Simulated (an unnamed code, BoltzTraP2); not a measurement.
**Carriers in Na3SBr (invented, antiperovskite type)**

Wanted: the gap, valleys, effective masses and constant-relaxation-time transport of Na3SBr (invented, antiperovskite type).

Program: the unnamed code. Level of theory: DFT LDA, scalar-relativistic, plane waves, PAW. Results are calculated unless marked as measured.

This is a report of a sequence of runs, with most program output left out.

## (1) Starting point

It takes space group Pm-3m (No. 221, cubic). Conventional cell: a = 5.720 Å, b = 5.720 Å, c = 5.720 Å, α = 90.00°, β = 90.00°, γ = 90.00°. Nearest to Br lie 12 Na at 4.04 Å. Nearest to S lie 6 Na at 2.86 Å. Nearest to Na lie 2 S at 2.86 Å. Farther neighbours and most contacts between anions are not listed.

## (2) A first look on a coarse mesh

A cheap first run: it tells metal from semiconductor and sets the mesh and the occupations of what follows.

input.yaml reads:

```yaml
crystal:
  lattice:
    - [5.72, 0.0, 0.0]
    - [0.0, 5.72, 0.0]
    - [0.0, 0.0, 5.72]
  atoms:
    - { symbol: Br, position: [0.0, 0.0, 0.0] }
    - { symbol: S, position: [0.5, 0.5, 0.5] }
    - { symbol: Na, position: [0.5, 0.5, 0.0] }
    - { symbol: Na, position: [0.5, 0.0, 0.5] }
    - { symbol: Na, position: [0.0, 0.5, 0.5] }
kpoints:
  mp_grid: { grid: [4, 4, 4] }
hamiltonian:
  xc: lda
scf:
  occupations: { method: gaussian, width: 0.1 }
output:
  forces: true
  stress: true
  eigenvalues: true
```

Run with:

```sh
> dft run input.yaml --threads 4 --pin off --max-ram 9216MiB --backend cpu --events-out ev --progress --plain --runs-dir out
```

The job ended after 1.1 s (4 threads of Arm Neoverse V2, shared host; peak memory 0.4 GiB; 2.6 s of CPU time).

Numbers from this step:

```yaml
free_energy: -7968.0875 eV
pressure: -3.840 GPa
energy_per_atom: -1593.6175 eV
volume_per_atom: 37.43 Å³
vbm_k: 0, 0, 0
cbm_k: 0, 0, 0
gap_on_the_ground_state_mesh: 1.938 eV
direct_gap_on_the_ground_state_mesh: 1.938 eV
```

The cell starts stretched (-3.8 GPa), and the mesh shows a gap of 1.94 eV.

## (3) Relaxation

Band edges move by tens of meV for each per cent of volume, so cell and ions are relaxed before anything is read from the bands.

input.yaml, the sections that differ from step 2:

```yaml
kpoints:
  mp_grid: { grid: [6, 6, 6] }
scf:
  occupations: { method: gaussian, width: 0.02 }
relax:
  adjacent_minimum: "off"
  f_tol: 0.005
  max_steps: 80
  cell: { stress_tol: 0.05 }
# crystal, hamiltonian, output: as in step 2
```

Elapsed: 8.2 s, on 4 threads; peak memory 0.47 GiB.

Relaxation path:

```
step  energy less that of the first step (eV)  largest force component (eV/Å)  pressure (GPa)  volume (Å³)
   1                                   0.0000                          0.0000           -3.84       187.15
   2                                  -0.4119                          0.0000           -3.38       169.07
   3                                  -0.8208                          0.0000           -1.72       144.76
   4                                  -0.8678                          0.0000            1.31       126.04
   5                                  -0.8921                          0.0000           -0.18       133.50
   6                                  -0.8927                          0.0000           -0.01       132.56
  7*                                  -0.8900                          0.0000           -0.02       132.56
```

Relaxation steps marked * repeat the geometry before them on a plane-wave basis chosen anew for their cell, so energy and pressure can jump there.

Forces are held to the 48 operations that the run works with; a distortion that breaks them can't arise in this run.

```
conventional cell, symmetrised  before  after   change
                         a (Å)   5.720  5.099  -10.9 %
                         b (Å)   5.720  5.099  -10.9 %
                         c (Å)   5.720  5.099  -10.9 %
              volume (Å³/atom)   37.43  26.51  -29.2 %
```

Final coordinates:

```cif
data_structure
_symmetry_space_group_name_H-M 'P 1'
_symmetry_Int_Tables_number 1
_cell_length_a 5.0988
_cell_length_b 5.0988
_cell_length_c 5.0988
_cell_angle_alpha 90.000
_cell_angle_beta 90.000
_cell_angle_gamma 90.000
_cell_volume 132.56
loop_
_atom_site_label
_atom_site_type_symbol
_atom_site_fract_x
_atom_site_fract_y
_atom_site_fract_z
_atom_site_occupancy
Br1 Br 0.00000 0.00000 0.00000 1
S2 S 0.50000 0.50000 0.50000 1
Na3 Na 0.50000 0.50000 0.00000 1
Na4 Na 0.50000 0.00000 0.50000 1
Na5 Na 0.00000 0.50000 0.50000 1
```

Numbers from this step:

| Item | Value |
| --- | --- |
| free energy | -7968.9777 eV |
| pressure | -0.01660 GPa |
| energy per atom | -1593.7955 eV |
| volume per atom | 26.51 Å³ |
| gap on the ground-state mesh | 2.414 eV |
| direct gap on the ground-state mesh | 2.414 eV |

The relaxation ends with a pressure of -0.02 GPa.

## (4) Relaxation

This relaxation starts from the cell in which the run before ended, with a plane-wave basis chosen for that cell.

input.yaml: that of step 3 with these lines changed.

```diff
@@ -2,5 +2,5 @@
   lattice:
-    - [5.72, 0.0, 0.0]
-    - [0.0, 5.72, 0.0]
-    - [0.0, 0.0, 5.72]
+    - [5.0988497261, 0.0, 0.0]
+    - [0.0, 5.0988497261, 0.0]
+    - [0.0, 0.0, 5.0988497261]
   atoms:
@@ -21,2 +21,6 @@
   eigenvalues: true
+  write_density: true
+  write_potential: true
+  elf: true
+  volumetric_format: npy
 relax:
```

Run time: 2.2 s. Hardware: 4 threads; peak memory 0.41 GiB.

Little changed from the start: no atom moved by 0.005 Å and no cell edge by 0.1 %.

This step gave:

- pressure: -0.01661 GPa

## (5) Tight relaxation

The runs that follow take small differences, which need a base closer to rest than an ordinary relaxation gives.

input.yaml: that of step 4 with these lines changed.

```diff
@@ -16,3 +16,3 @@
 scf:
-  occupations: { method: gaussian, width: 0.02 }
+  occupations: { method: fixed }
 output:
@@ -27,4 +27,4 @@
   adjacent_minimum: "off"
-  f_tol: 0.005
-  max_steps: 80
-  cell: { stress_tol: 0.05 }
+  f_tol: 0.001
+  max_steps: 60
+  cell: { stress_tol: 0.01 }
```

Elapsed: 3.1 s, on 4 threads; peak memory 0.42 GiB.

Little changed from the start: no atom moved by 0.005 Å and no cell edge by 0.1 %.

This step gave:

```
pressure        : -0.008639 GPa
volume per atom : 26.50 Å³
```

ELF in the ac plane at fractional y = 0.500, with atoms of S and Na within 0.2 Å of it. It is the smooth field of the valence electrons, not physical close to the nuclei.

Ten even steps from '_' (0.01) to '@' (0.86), each cell a mean:
```
__________++**++**--________
__________..--==::__________
______::::::......::::..____
______==##%%@@@@@@%%**::____
**--__==@@@@@@@@@@@@##....++
++**..--@@@@++::##@@##..==**
--**::--@@@@::__**@@##..++++
**++..==@@@@%%##@@@@##..--**
--..__==%%@@@@@@@@@@##::__::
______--++**++++****++..____
____________....____________
__________--****++..________
________..**++--**==________
```
Columns run along a (5.1 Å), rows up along c (5.1 Å). Atoms in or near the plane, at fractional coordinates: S at (0.50, 0.50), Na at (0.50, 0.00), Na at (0.00, 0.50).

Electrostatic potential energy in the ac plane at fractional y = 0.500, with atoms of S and Na within 0.2 Å of it. With pseudopotentials it is smooth inside the atoms' cores, unlike the true potential.

Ten even steps from '_' (-55 eV) to '@' (6 eV), each cell a mean:
```
@@@@@@@@@@**..__==%%@@@@@@@@
@@@@@@@@@@%%##**%%@@@@@@@@@@
@@@@@@@@@@@@@@@@@@@@@@@@@@@@
@@@@@@@@@@@@@@@@@@@@@@@@@@@@
**%%@@@@@@%%++++**@@@@@@%%##
__==%%@@%%++------##@@@@##..
__::%%@@%%==--==--**@@@@**__
::**%%@@@@**----==%%@@@@%%==
%%@@@@@@@@@@%%##%%@@@@@@@@%%
@@@@@@@@@@@@@@@@@@@@@@@@@@@@
@@@@@@@@@@@@%%%%@@@@@@@@@@@@
@@@@@@@@@@%%==--**%%@@@@@@@@
@@@@@@@@@@**____::##@@@@@@@@
```
Columns run along a (5.1 Å; values clipped at the 3rd and 97th percentile), rows up along c (5.1 Å). Atoms in or near the plane, at fractional coordinates: S at (0.50, 0.50), Na at (0.50, 0.00), Na at (0.00, 0.50).

Valence density in the ac plane at fractional y = 0.500, with atoms of S and Na within 0.2 Å of it. It is the smooth field of the valence electrons, not physical close to the nuclei.

Ten steps, logarithmic in the rise over the least value, from '0' (0 e/Å³) to '9' (17 e/Å³), each cell a mean:
```
00000489620000
00000134200000
00000011100000
00001122210000
42112344321013
96212433432148
97313431432159
75112344431126
11001233321001
00000111110000
00000012100000
00000267510000
00001599720000
```
Columns run along a (5.1 Å), rows up along c (5.1 Å). Atoms in or near the plane, at fractional coordinates: S at (0.50, 0.50), Na at (0.50, 0.00), Na at (0.00, 0.50).

## (6) Band mesh and path

A mesh of 10×10×10 points at fixed density shows where the extrema lie and feeds the interpolation.

input.yaml reads:

```yaml
crystal:
  lattice:
    - [5.0982744851, 0.0, 0.0]
    - [0.0, 5.0982744851, 0.0]
    - [0.0, 0.0, 5.0982744851]
  atoms:
    - { symbol: Br, position: [0.0, 0.0, 0.0] }
    - { symbol: S, position: [0.5, 0.5, 0.5] }
    - { symbol: Na, position: [0.5, 0.5, 0.0] }
    - { symbol: Na, position: [0.5, 0.0, 0.5] }
    - { symbol: Na, position: [0.0, 0.5, 0.5] }
kpoints:
  mp_grid: { grid: [6, 6, 6] }
  band_path:
    path:
      - [[0.0, 0.0, 0.0], [0.0, 0.5, 0.0], [0.5, 0.5, 0.0], [0.0, 0.0, 0.0], [0.5, 0.5, 0.5], [0.0, 0.5, 0.0]]
      - [[0.5, 0.5, 0.5], [0.5, 0.5, 0.0]]
    npoints: 8
hamiltonian:
  xc: lda
scf:
  occupations: { method: gaussian, width: 0.01 }
  n_extra_bands: 11
output:
  eigenvalues: true
  boltztrap: { nscf_kmesh: [10, 10, 10] }
checkpoint:
  read: start.run
  write: ck
  compress: false
  write_wavefunctions: false
  write_every: 100000
```

Run time: 3.7 s. Hardware: 4 threads; peak memory 0.4 GiB; 14 s of CPU time.

The electronic bands at the labelled points (eV, zero at the Fermi level of the run; v1 is the highest filled band, c1 the lowest empty one):

```
    point     v4     v3     v2     v1    c1    c2    c3    c4
        Γ  -2.57  -1.21  -1.21  -1.21  1.21  3.84  3.84  6.80
  halfway  -2.48  -1.76  -1.32  -1.32  2.15  4.17  4.35  6.45
        X  -2.37  -2.18  -1.45  -1.45  3.54  3.99  4.81  5.96
  halfway  -2.35  -1.68  -1.46  -1.42  3.31  3.92  5.13  5.71
        M  -2.32  -1.44  -1.44  -1.40  2.98  3.69  5.28  5.28
  halfway  -2.42  -1.79  -1.36  -1.34  2.62  4.27  4.87  5.83
        Γ  -2.57  -1.21  -1.21  -1.21  1.21  3.84  3.84  6.80
  halfway  -2.77  -1.57  -1.52  -1.52  3.17  4.86  4.86  4.91
        R  -2.76  -2.03  -2.03  -2.03  5.00  5.00  5.00  5.54
  halfway  -2.57  -1.75  -1.63  -1.43  3.71  4.30  4.82  5.35
        X  -2.37  -2.18  -1.45  -1.45  3.54  3.99  4.81  5.96
jump to R  -2.76  -2.03  -2.03  -2.03  5.00  5.00  5.00  5.54
  halfway  -2.56  -1.74  -1.69  -1.69  3.81  4.49  5.06  5.06
        M  -2.32  -1.44  -1.44  -1.40  2.98  3.69  5.28  5.28
```

The path shows a direct gap of 2.41 eV (valence top at Γ, conduction bottom at Γ).

## (7) Effective masses

The curvature is taken from levels at small steps around each extremum, in 13 directions and at two step lengths.

input.yaml, the sections that differ from step 6:

```yaml
kpoints:
  mp_grid: { grid: [6, 6, 6] }
output:
  eigenvalues: true
  eigenstates:
    kpoints:
      - [0.0, 0.0, 0.0]
      - [0.006491325, 0.0, 0.0]
      - [0.0, 0.006491325, 0.0]
      - [0.0, 0.0, 0.006491325]
      - [0.00459006, 0.00459006, 0.0]
      - [0.00459006, -0.00459006, 0.0]
      - [0.00459006, 0.0, 0.00459006]
      - [0.00459006, 0.0, -0.00459006]
      [... 151 more points cut here ...]
# crystal, hamiltonian, scf, checkpoint: as in step 6
```

It took 6 s on 4 threads; peak memory 0.55 GiB; 23 s of CPU time.

This step gave:

* gap: 2.414 eV
* least direct gap at the extrema: 2.414 eV

Principal masses from central differences at 0.008 and 0.03 1/Å; none where several bands meet, where no mass tensor could be fitted or where the gap at the point is too small for a parabola. Band extrema:

```
      band  point  k1    k2    k3  valleys in the zone  degeneracy  E - E_VBM (eV)  direct gap there (eV)  m1 (m_e)  m2 (m_e)  m3 (m_e)  DOS mass of one valley (m_e)  conductivity mass (m_e)  non-parabolicity (1/eV)
conduction      Γ   0     0     0                    1           1           2.414                  2.414     0.293     0.293     0.293                         0.293                    0.293                        -
   valence      Γ   0     0     0                    1           3               0                  2.414         -         -         -                             -                        -                        -
   valence      M   0  -0.5  -0.5                    3           1         -0.1883                  4.379     0.804      12.3      12.3                          4.95                     2.13                        -
```

Cartesian directions of the cell. Directional masses, by row:

```
      band  point  branch from the edge  offset from the edge (eV)  m along 100 (m_e)  m along 010 (m_e)  m along 001 (m_e)  m along 110 (m_e)  m along 101 (m_e)  m along 011 (m_e)  m along 111 (m_e)
conduction      Γ                     1                          0              0.293              0.293              0.293              0.293              0.293              0.293              0.293
   valence      Γ                     1                          0               2.91               2.91               2.91               3.81               3.81               3.81               3.45
   valence      Γ                     2                          0               2.91               2.91               2.91               2.91               2.91               2.91               3.45
   valence      Γ                     3                          0              0.425              0.425              0.425              0.411              0.411              0.411              0.407
   valence      M                     1                          0              0.791               11.2               11.2               1.53               1.53               11.3               2.16
   valence      M                     2                     0.0446               1.32               10.2               10.2               2.22               2.22                  -               6.95
   valence      M                     3                     0.0446               1.32               1.42               1.42               1.37               1.37               1.04                1.1
```

The band alignment (eV, zero at the valence-band maximum):

```
              energy (eV)
conduction Γ         2.41
   valence Γ         0.00
   valence Γ         0.00
   valence Γ         0.00
   valence M        -0.19
   valence M        -0.23
   valence M        -0.23
```

The refined gap is 2.414 eV, within a few meV of the value on the ground-state mesh. The valence top is threefold here, which spin–orbit coupling would split.

(Continued in part 2 of 3.)

[Launcher and loader lines and one remark on files are left out of these logs.]

[Logs are printed without paths, hosts, clocks, repeated set-up lines and the standing remarks that a program may print on its own settings, such as how far it seeks lower states.]

[Hosts, paths, dates, database ids (printed as entryN), source tags and the programs' standing remarks are cut or masked in the printed files.]
